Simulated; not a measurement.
# Dielectric response of Li2O (111) films, part 3 of 4

Aim: the electronic and static ε of antifluorite Li2O (111) from films of several thicknesses in a field.

Plane-wave DFT, r2SCAN, built-in PAW.

So far. Step 9 (Relaxing the slab, 9 atoms, units 3): The gap is 3.52 eV, with the valence edge 4.19 eV and the conduction edge 0.68 eV under the upper vacuum level. Step 10 (Atoms held, 9 atoms, units 3, field 0.05 V/Å): The dipole is 0.0159 e·Å, and the gap on the mesh 3.390 eV.

### Step 11. Atoms held, 9 atoms, units 3, field -0.05 V/Å

input.yaml

```yaml
crystal:
  lattice:
    - [3.2668333279, -2.9e-09, 0.0]
    - [-1.6334166614, 2.8291606533, 0.0]
    - [0.0, 0.0, 24.6683956091]
  atoms:
    - { symbol: Li, position: [0.6666666667, 0.3333333333, 0.3683550453] }
    - { symbol: O, position: [0.3333333333, 0.6666666667, 0.3932511305] }
    - { symbol: Li, position: [0.0, 0.0, 0.4200515667] }
    - { symbol: Li, position: [0.3333333333, 0.6666666667, 0.4734529238] }
    - { symbol: O, position: [0.0, 0.0, 0.5000000004] }
    - { symbol: Li, position: [0.6666666667, 0.3333333333, 0.5265470768] }
    - { symbol: Li, position: [0.0, 0.0, 0.5799484336] }
    - { symbol: O, position: [0.6666666667, 0.3333333333, 0.6067488688] }
    - { symbol: Li, position: [0.3333333333, 0.6666666667, 0.6316449542] }
kpoints:
  mp_grid: { grid: [12, 12, 1] }
hamiltonian:
  xc: r2scan
scf:
  occupations: { method: fixed }
  convergence: { dr2_threshold: 1.0e-10 }
efield:
  axis: 3
  dipole_correction: true
  ramp_position: 0.97
  ramp_width: 0.06
  amplitude: -0.05
output:
  write_potential: true
  write_density: true
  volumetric_format: npy
```

Run with:

```
$ dft run input.yaml --threads 4 --pin off --max-ram 12288MiB --backend cpu --events-out ev --progress --plain --runs-dir out
```

Numbers of over 12 decimals in the logs are rounded to 6 here.

Log:

```text
[...]
Crystal: 9 atoms, lattice volume = 227.995 Å³
Basis set: ecut = 500 eV, 5735 PW (Γ), exchange–correlation on 96×96×720 points (64 copies of the dense FFT grid, shifted against one another)
Bands: 27, of which v1, the nominal top of the filled ones, is band 18 counted from 1 (17 counted from 0)
Symmetry: 6 space group operations
k-points: 19 of 144 (time reversal used)
[...]
k-point 0: bands = [... 14 lower, -2.1423, -2.1423, -2.0041, -2.0041, 1.3862, 1.6756, 2.3338, 3.1188, ... 5 higher]
  k-point 1: bands = [... 14 lower, -2.2331, -2.1928, -2.1450, -2.0374, 1.5089, 1.7955, 2.4636, 3.2444, ... 5 higher]
  k-point 2: bands = [... 14 lower, -2.5202, -2.3300, -2.2934, -2.1322, 1.8706, 2.1510, 2.8504, 3.6196, ... 5 higher]
  k-point 18: bands = [... 14 lower, -3.1923, -2.9897, -2.6982, -2.6143, 6.0170, 6.0864, 6.5074, 6.7031, ... 5 higher]
[key lines of the parts left out:]
SCF converged after 12 iterations
Free energy (F): -2945.800445 eV
Fermi energy:    -2.004098 eV
Dipole field:    D = -0.012582 V/Å  (p = -0.015853 e·Å, saw-weighted, corrected)
```

Wall time 12 s (4 threads of Arm Neoverse V1, shared host); peak memory 0.87 GiB.

The dipole is -0.0159 e·Å, and the gap on the mesh 3.390 eV.

### Step 12. Response with the atoms held, 9 atoms, units 3

This step: plane-wave DFT, r2SCAN, built-in PAW; response to a field along the normal, atoms held.

Local field over the applied field, running mean. From the potentials at -0.05 and 0.05 V/Å; running mean over 2.667 Å, taken twice. The local field over applied field by z:

| z (Å) | local field over applied field |
| --- | --- |
| 5 | 0.991 |
| 6 | 0.953 |
| 7 | 0.829 |
| 8 | 0.611 |
| 9 | 0.406 |
| 10 | 0.318 |
| 11 | 0.331 |
| 12 | 0.351 |
| 13 | 0.347 |
| 14 | 0.321 |
| 15 | 0.334 |
| 16 | 0.463 |
| 17 | 0.690 |
| 18 | 0.882 |
| 19 | 0.972 |
| 20 | 0.995 |

The induced dipole is that of a conductor 6.21 Å thick.

### Step 13. Field on, atoms free, 9 atoms, units 3, field 0.05 V/Å

This step: plane-wave DFT, r2SCAN, built-in PAW.

The same pair of relaxations in the field for this thickness.

Changes to input.yaml since step 11:

```diff
@@ -27,3 +27,6 @@
   ramp_width: 0.06
-  amplitude: -0.05
+  amplitude: 0.05
+relax:
+  f_tol: 0.0006
+  max_steps: 70
 output:
```

Log:

```text
[...]
Crystal: 9 atoms, lattice volume = 227.995 Å³
Basis set: ecut = 500 eV, 5735 PW (Γ), exchange–correlation on 96×96×720 points (64 copies of the dense FFT grid, shifted against one another)
Bands: 27, of which v1, the nominal top of the filled ones, is band 18 counted from 1 (17 counted from 0)
Symmetry: 6 space group operations
k-points: 19 of 144 (time reversal used)
[...]
- { symbol: O, position: [0.333333, 0.666667, 0.393175] }
    - { symbol: Li, position: [0, 0, 0.420059] }
    - { symbol: Li, position: [0.333333, 0.666667, 0.473461] }
    - { symbol: O, position: [0, 0, 0.499925] }
    - { symbol: Li, position: [0.666667, 0.333333, 0.526577] }
    - { symbol: Li, position: [0, 0, 0.579965] }
    - { symbol: O, position: [0.666667, 0.333333, 0.606691] }
    - { symbol: Li, position: [0.333333, 0.666667, 0.631733] }
[key lines of the parts left out:]
SCF converged after 2 iterations
Free energy (F): -2945.800563 eV
Fermi energy:    -2.012520 eV
Dipole field:    D = 0.016302 V/Å  (p = 0.020541 e·Å, saw-weighted, corrected)
```

Run time: 23 s. Hardware: 4 threads; peak memory 0.9 GiB.

Hardly anything moved in the relaxation; the energy changed by under 0.2 meV an atom.

The relaxation took 3 steps and lowered the energy by 1.2e-4 eV; the largest force on the free atoms ends at 5.2e-4 eV/Å.

The dipole is 0.0205 e·Å, and the gap on the mesh 3.444 eV.

### Step 14. Field on, atoms free, 9 atoms, units 3, field -0.05 V/Å

The opposite sign, again from the field-free geometry; the difference of the two cancels what relaxes without a field.

Changes to input.yaml since step 13:

```diff
@@ -27,3 +27,3 @@
   ramp_width: 0.06
-  amplitude: 0.05
+  amplitude: -0.05
 relax:
```

Log:

```text
[...]
Crystal: 9 atoms, lattice volume = 227.995 Å³
Basis set: ecut = 500 eV, 5735 PW (Γ), exchange–correlation on 96×96×720 points (64 copies of the dense FFT grid, shifted against one another)
Bands: 27, of which v1, the nominal top of the filled ones, is band 18 counted from 1 (17 counted from 0)
Symmetry: 6 space group operations
k-points: 19 of 144 (time reversal used)
[...]
- { symbol: O, position: [0.333333, 0.666667, 0.393309] }
    - { symbol: Li, position: [0, 0, 0.420035] }
    - { symbol: Li, position: [0.333333, 0.666667, 0.473423] }
    - { symbol: O, position: [0, 0, 0.500075] }
    - { symbol: Li, position: [0.666667, 0.333333, 0.526539] }
    - { symbol: Li, position: [0, 0, 0.579941] }
    - { symbol: O, position: [0.666667, 0.333333, 0.606825] }
    - { symbol: Li, position: [0.333333, 0.666667, 0.631586] }
[key lines of the parts left out:]
SCF converged after 2 iterations
Free energy (F): -2945.800563 eV
Fermi energy:    -2.012520 eV
Dipole field:    D = -0.016302 V/Å  (p = -0.020541 e·Å, saw-weighted, corrected)
```

Wall time 22 s (4 threads); peak memory 0.9 GiB.

Hardly anything moved in the relaxation; the energy changed by under 0.2 meV an atom.

The relaxation took 3 steps and lowered the energy by 1.2e-4 eV; the largest force on the free atoms ends at 5.2e-4 eV/Å.

The dipole is -0.0205 e·Å, and the gap on the mesh 3.444 eV.

### Step 15. Response with the atoms relaxed, 9 atoms, units 3

This step: plane-wave DFT, r2SCAN, built-in PAW; response to a field along the normal, atoms relaxed.

Local field over the applied field, running mean. From the potentials at -0.05 and 0.05 V/Å; running mean over 2.667 Å, taken twice. Local field over applied field against z:

| z (Å) | local field over applied field |
| --- | --- |
| 4.5 | 0.997 |
| 5.0 | 0.993 |
| 5.5 | 0.983 |
| 6.0 | 0.965 |
| 6.5 | 0.902 |
| 7.0 | 0.771 |
| 7.5 | 0.648 |
| 8.0 | 0.501 |
| 8.5 | 0.333 |
| 9.0 | 0.188 |
| 9.5 | 0.143 |
| 10.0 | 0.127 |
| 10.5 | 0.108 |
| 11.0 | 0.125 |
| 11.5 | 0.150 |
| 12.0 | 0.164 |
| 12.5 | 0.165 |
| 13.0 | 0.156 |
| 13.5 | 0.133 |
| 14.0 | 0.111 |
| 14.5 | 0.117 |
| 15.0 | 0.140 |
| 15.5 | 0.161 |
| 16.0 | 0.277 |
| 16.5 | 0.445 |
| 17.0 | 0.605 |
| 17.5 | 0.728 |
| 18.0 | 0.861 |
| 18.5 | 0.953 |
| 19.0 | 0.978 |
| 19.5 | 0.991 |
| 20.0 | 0.996 |
| 20.5 | 0.999 |

The induced dipole is that of a conductor 8.04 Å thick.

### Step 16. Relaxing the slab, 15 atoms, units 5

This step: plane-wave DFT, r2SCAN, built-in PAW.

System of this step: Li2O (111), 5 units. The cell holds 15 atoms: 10 Li and 5 O. Cell: a = 3.267 Å, b = 3.267 Å, c = 30.003 Å, α = 90.0°, β = 90.0°, γ = 120.0°. It derives from Li2O (antifluorite Li2O). Vacuum lies along c.

The next thickness, treated alike, so that differences show the interior and the faces cancel.

input.yaml

```yaml
crystal:
  lattice:
    - [3.26683333, 0.0, 0.0]
    - [-1.63341666, 2.82916065, 0.0]
    - [0.0, 0.0, 30.0031120965]
  atoms:
    - { symbol: Li, position: [0.66666667, 0.33333333, 0.2999688823] }
    - { symbol: O, position: [0.33333333, 0.66666667, 0.322194562] }
    - { symbol: Li, position: [0.0, 0.0, 0.3444202418] }
    - { symbol: Li, position: [0.33333333, 0.66666667, 0.3888716013] }
    - { symbol: O, position: [0.0, 0.0, 0.411097281] }
    - { symbol: Li, position: [0.66666667, 0.33333333, 0.4333229608] }
    - { symbol: Li, position: [0.0, 0.0, 0.4777743203] }
    - { symbol: O, position: [0.66666667, 0.33333333, 0.5] }
    - { symbol: Li, position: [0.33333333, 0.66666667, 0.5222256797] }
    - { symbol: Li, position: [0.66666667, 0.33333333, 0.5666770392] }
    - { symbol: O, position: [0.33333333, 0.66666667, 0.588902719] }
    - { symbol: Li, position: [0.0, 0.0, 0.6111283987] }
    - { symbol: Li, position: [0.33333333, 0.66666667, 0.6555797582] }
    - { symbol: O, position: [0.0, 0.0, 0.677805438] }
    - { symbol: Li, position: [0.66666667, 0.33333333, 0.7000311177] }
kpoints:
  mp_grid: { grid: [12, 12, 1] }
hamiltonian:
  xc: r2scan
scf:
  occupations: { method: fixed }
  convergence: { dr2_threshold: 1.0e-09 }
efield:
  axis: 3
  dipole_correction: true
  ramp_position: 0.97
  ramp_width: 0.06
relax:
  f_tol: 0.003
  max_steps: 100
output:
  eigenvalues: true
  dos: { projected: true, e_range: [-7, 7] }
  write_potential: true
  write_density: true
  volumetric_format: npy
checkpoint:
  write: rel5.run
  compress: false
  write_wavefunctions: false
```

Log:

```text
[...]
Crystal: 15 atoms, lattice volume = 277.301 Å³
Basis set: ecut = 500 eV, 6955 PW (Γ), exchange–correlation on 96×96×900 points (64 copies of the dense FFT grid, shifted against one another)
Bands: 45, of which v1, the nominal top of the filled ones, is band 30 counted from 1 (29 counted from 0)
Symmetry: 6 space group operations
[...]
- { symbol: Li, position: [0.666667, 0.333333, 0.565673] }
    - { symbol: O, position: [0.333333, 0.666667, 0.587520] }
    - { symbol: Li, position: [-3.455461806456526e-19, 1.3821847257559509e-18, 0.609367] }
    - { symbol: Li, position: [0.333333, 0.666667, 0.653260] }
    - { symbol: O, position: [-4.912966096003487e-19, 1.9651864429130727e-18, 0.675302] }
    - { symbol: Li, position: [0.666667, 0.333333, 0.695775] }
[key lines of the parts left out:]
SCF converged after 4 iterations
Free energy (F): -4910.187913 eV
Fermi energy:    -1.210823 eV
Dipole field:    D = 0.000000 V/Å  (p = 0.000000 e·Å, saw-weighted, corrected)
Work function:   Φ+ = 4.1946 eV   Φ− = 4.1946 eV
```

The job ended after 92 s (4 threads; peak memory 1.2 GiB).

The steps of the relaxation:

| step | energy less that of the first step (eV) | largest force component (eV/Å) |
| --- | --- | --- |
| 1 | 0.0000 | 0.2636 |
| 2 | -0.0179 | 0.0938 |
| 3 | -0.0241 | 0.0227 |
| 4 | -0.0245 | 0.0089 |
| 5 | -0.0245 | 0.0003 |

Forces are held to the 6 operations that the run works with; a distortion that breaks them can't arise in this run.

The atoms that moved most (Å):

| atom | dx | dy | dz | length |
| --- | --- | --- | --- | --- |
| Li15 | 0.000 | 0.000 | -0.128 | 0.128 |
| Li1 | 0.000 | 0.000 | 0.128 | 0.128 |
| O14 | 0.000 | 0.000 | -0.075 | 0.075 |
| O2 | 0.000 | 0.000 | 0.075 | 0.075 |
| Li3 | 0.000 | 0.000 | 0.070 | 0.070 |
| Li13 | 0.000 | 0.000 | -0.070 | 0.070 |
| Li4 | 0.000 | 0.000 | 0.053 | 0.053 |
| Li12 | 0.000 | 0.000 | -0.053 | 0.053 |

Final coordinates:

```cif
data_structure
_symmetry_space_group_name_H-M 'P 1'
_symmetry_Int_Tables_number 1
_cell_length_a 3.2668
_cell_length_b 3.2668
_cell_length_c 30.0031
_cell_angle_alpha 90.000
_cell_angle_beta 90.000
_cell_angle_gamma 120.000
_cell_volume 277.30
loop_
_atom_site_label
_atom_site_type_symbol
_atom_site_fract_x
_atom_site_fract_y
_atom_site_fract_z
_atom_site_occupancy
Li1 Li 0.66667 0.33333 0.30422 1
O2 O 0.33333 0.66667 0.32470 1
Li3 Li 0.00000 0.00000 0.34674 1
Li4 Li 0.33333 0.66667 0.39063 1
O5 O 0.00000 0.00000 0.41248 1
Li6 Li 0.66667 0.33333 0.43433 1
Li7 Li 0.00000 0.00000 0.47815 1
O8 O 0.66667 0.33333 0.50000 1
Li9 Li 0.33333 0.66667 0.52185 1
Li10 Li 0.66667 0.33333 0.56567 1
O11 O 0.33333 0.66667 0.58752 1
Li12 Li 0.00000 0.00000 0.60937 1
Li13 Li 0.33333 0.66667 0.65326 1
O14 O 0.00000 0.00000 0.67530 1
Li15 Li 0.66667 0.33333 0.69578 1
```

Running mean over 2.667 Å of the planar mean; the ramp of the sawtooth is left out. The electron's electrostatic potential energy less the highest filled level by z:

z (Å), electron's electrostatic potential energy less the highest filled level (eV) and a bar from the least value:
```
        4       4.19 ##############################
        5       4.19 ##############################
        6       4.18 ##############################
        7       4.08 #############################
        8       2.78 ######################
        9      -0.13 #######
       10      -1.20 #
       11      -1.33 
       12      -1.25 
       13      -1.27 
       14      -1.31 
       15      -1.23 #
       16      -1.31 
       17      -1.27 
       18      -1.25 
       19      -1.33 
       20      -1.20 #
       21      -0.13 ######
       22       2.77 ######################
       23       4.08 #############################
       24       4.18 ##############################
       25       4.19 ##############################
       26       4.19 ##############################
```

The relaxation took 5 steps and lowered the energy by 0.024 eV; the largest force on the free atoms ends at 3.3e-4 eV/Å.

The gap is 3.54 eV, with the valence edge 4.19 eV and the conduction edge 0.65 eV under the upper vacuum level.

### Step 17. Single point, 15 atoms, units 5, field 0.05 V/Å

input.yaml

```yaml
crystal:
  lattice:
    - [3.2668333279, -2.9e-09, 0.0]
    - [-1.6334166614, 2.8291606533, 0.0]
    - [0.0, 0.0, 30.0031120965]
  atoms:
    - { symbol: Li, position: [0.6666666667, 0.3333333333, 0.3042248976] }
    - { symbol: O, position: [0.3333333333, 0.6666666667, 0.3246982259] }
    - { symbol: Li, position: [0.0, 0.0, 0.3467400088] }
    - { symbol: Li, position: [0.3333333333, 0.6666666667, 0.3906325168] }
    - { symbol: O, position: [0.0, 0.0, 0.412479561] }
    - { symbol: Li, position: [0.6666666667, 0.3333333333, 0.4343274102] }
    - { symbol: Li, position: [0.0, 0.0, 0.4781476458] }
    - { symbol: O, position: [0.6666666667, 0.3333333333, 0.5] }
    - { symbol: Li, position: [0.3333333333, 0.6666666667, 0.5218523544] }
    - { symbol: Li, position: [0.6666666667, 0.3333333333, 0.5656725898] }
    - { symbol: O, position: [0.3333333333, 0.6666666667, 0.5875204392] }
    - { symbol: Li, position: [0.0, 0.0, 0.6093674836] }
    - { symbol: Li, position: [0.3333333333, 0.6666666667, 0.6532599912] }
    - { symbol: O, position: [0.0, 0.0, 0.6753017737] }
    - { symbol: Li, position: [0.6666666667, 0.3333333333, 0.6957751019] }
kpoints:
  mp_grid: { grid: [12, 12, 1] }
hamiltonian:
  xc: r2scan
scf:
  occupations: { method: fixed }
  convergence: { dr2_threshold: 1.0e-10 }
efield:
  axis: 3
  dipole_correction: true
  ramp_position: 0.97
  ramp_width: 0.06
  amplitude: 0.05
output:
  write_potential: true
  write_density: true
  volumetric_format: npy
```

Log:

```text
[...]
Crystal: 15 atoms, lattice volume = 277.301 Å³
Basis set: ecut = 500 eV, 6955 PW (Γ), exchange–correlation on 96×96×900 points (64 copies of the dense FFT grid, shifted against one another)
Bands: 45, of which v1, the nominal top of the filled ones, is band 30 counted from 1 (29 counted from 0)
Symmetry: 6 space group operations
k-points: 19 of 144 (time reversal used)
[...]
k-point 0: bands = [... 26 lower, -1.2885, -1.2885, -1.1572, -1.1572, 2.1472, 2.5248, 3.1131, 3.9155, ... 11 higher]
  k-point 1: bands = [... 26 lower, -1.3773, -1.3218, -1.2755, -1.1908, 2.2688, 2.6460, 3.2420, 4.0441, ... 11 higher]
  k-point 2: bands = [... 26 lower, -1.5735, -1.4211, -1.3751, -1.2840, 2.6289, 3.0036, 3.6267, 4.4262, ... 11 higher]
  k-point 18: bands = [... 26 lower, -2.1284, -2.1153, -1.9391, -1.7609, 6.7714, 6.9530, 7.0150, 7.0597, ... 11 higher]
[key lines of the parts left out:]
SCF converged after 13 iterations
Free energy (F): -4910.188522 eV
Fermi energy:    -1.157162 eV
Dipole field:    D = 0.015887 V/Å  (p = 0.024346 e·Å, saw-weighted, corrected)
```

The job ended after 26 s (4 threads; peak memory 1.2 GiB).

The dipole is 0.0243 e·Å, and the gap on the mesh 3.304 eV.

### Step 18. Atoms held, 15 atoms, units 5, field -0.05 V/Å

Changes to input.yaml since step 17:

```diff
@@ -33,3 +33,3 @@
   ramp_width: 0.06
-  amplitude: 0.05
+  amplitude: -0.05
 output:
```

Log:

```text
[...]
Crystal: 15 atoms, lattice volume = 277.301 Å³
Basis set: ecut = 500 eV, 6955 PW (Γ), exchange–correlation on 96×96×900 points (64 copies of the dense FFT grid, shifted against one another)
Bands: 45, of which v1, the nominal top of the filled ones, is band 30 counted from 1 (29 counted from 0)
Symmetry: 6 space group operations
k-points: 19 of 144 (time reversal used)
[...]
k-point 0: bands = [... 26 lower, -1.2885, -1.2885, -1.1572, -1.1572, 2.1472, 2.5248, 3.1131, 3.9155, ... 11 higher]
  k-point 1: bands = [... 26 lower, -1.3773, -1.3218, -1.2755, -1.1908, 2.2688, 2.6460, 3.2420, 4.0441, ... 11 higher]
  k-point 2: bands = [... 26 lower, -1.5735, -1.4211, -1.3751, -1.2840, 2.6289, 3.0036, 3.6267, 4.4262, ... 11 higher]
  k-point 18: bands = [... 26 lower, -2.1284, -2.1153, -1.9391, -1.7609, 6.7714, 6.9530, 7.0150, 7.0597, ... 11 higher]
[key lines of the parts left out:]
SCF converged after 13 iterations
Free energy (F): -4910.188522 eV
Fermi energy:    -1.157161 eV
Dipole field:    D = -0.015887 V/Å  (p = -0.024346 e·Å, saw-weighted, corrected)
```

Elapsed: 26 s, on 4 threads; peak memory 1.2 GiB.

The dipole is -0.0243 e·Å, and the gap on the mesh 3.304 eV.

### Step 19. Response with the atoms held, 15 atoms, units 5

This step: plane-wave DFT, r2SCAN, built-in PAW; response to a field along the normal, atoms held.

Local field over the applied field, running mean. From the potentials at -0.05 and 0.05 V/Å; running mean over 2.667 Å, taken twice. Local field over applied field against z:

| z (Å) | local field over applied field |
| --- | --- |
| 5 | 0.992 |
| 6 | 0.956 |
| 7 | 0.836 |
| 8 | 0.621 |
| 9 | 0.412 |
| 10 | 0.320 |
| 11 | 0.331 |
| 12 | 0.355 |
| 13 | 0.364 |
| 14 | 0.366 |
| 15 | 0.366 |
| 16 | 0.366 |
| 17 | 0.364 |
| 18 | 0.355 |
| 19 | 0.331 |
| 20 | 0.320 |
| 21 | 0.412 |
| 22 | 0.620 |
| 23 | 0.836 |
| 24 | 0.956 |
| 25 | 0.992 |

The induced dipole is that of a conductor 9.53 Å thick.

### Step 20. Field on, atoms free, 15 atoms, units 5, field 0.05 V/Å

This step: plane-wave DFT, r2SCAN, built-in PAW.

The same pair of relaxations in the field for this thickness.

Changes to input.yaml since step 18:

```diff
@@ -33,3 +33,6 @@
   ramp_width: 0.06
-  amplitude: -0.05
+  amplitude: 0.05
+relax:
+  f_tol: 0.0006
+  max_steps: 70
 output:
```

Log:

```text
[...]
Crystal: 15 atoms, lattice volume = 277.301 Å³
Basis set: ecut = 500 eV, 6955 PW (Γ), exchange–correlation on 96×96×900 points (64 copies of the dense FFT grid, shifted against one another)
Bands: 45, of which v1, the nominal top of the filled ones, is band 30 counted from 1 (29 counted from 0)
Symmetry: 6 space group operations
k-points: 19 of 144 (time reversal used)
[...]
- { symbol: O, position: [0.666667, 0.333333, 0.499944] }
    - { symbol: Li, position: [0.333333, 0.666667, 0.521871] }
    - { symbol: Li, position: [0.666667, 0.333333, 0.565692] }
    - { symbol: O, position: [0.333333, 0.666667, 0.587465] }
    - { symbol: Li, position: [0, 0, 0.609388] }
    - { symbol: Li, position: [0.333333, 0.666667, 0.653273] }
    - { symbol: O, position: [0, 0, 0.675249] }
    - { symbol: Li, position: [0.666667, 0.333333, 0.695838] }
[key lines of the parts left out:]
SCF converged after 4 iterations
Free energy (F): -4910.188713 eV
Fermi energy:    -1.197687 eV
Dipole field:    D = 0.020875 V/Å  (p = 0.031991 e·Å, saw-weighted, corrected)
```

Wall time 61 s (4 threads); peak memory 1.2 GiB.

The relaxation took 4 steps and lowered the energy by 1.9e-4 eV; the largest force on the free atoms ends at 1.9e-4 eV/Å.

The dipole is 0.0320 e·Å, and the gap on the mesh 3.421 eV.

(Continued in part 4 of 4.)

[Logs are printed without paths, hosts, clocks, repeated set-up lines and the standing remarks that a program may print on its own settings, such as how far it seeks lower states.]

[Hosts, paths, dates, database ids (printed as entryN), source tags and the programs' standing remarks are cut or masked in the printed files.]

[Maps of the electrostatic potential energy from the program leave out the sawtooth potential of an applied field or a dipole correction, so their vacuum need not be flat; planar profiles and work functions include it.]
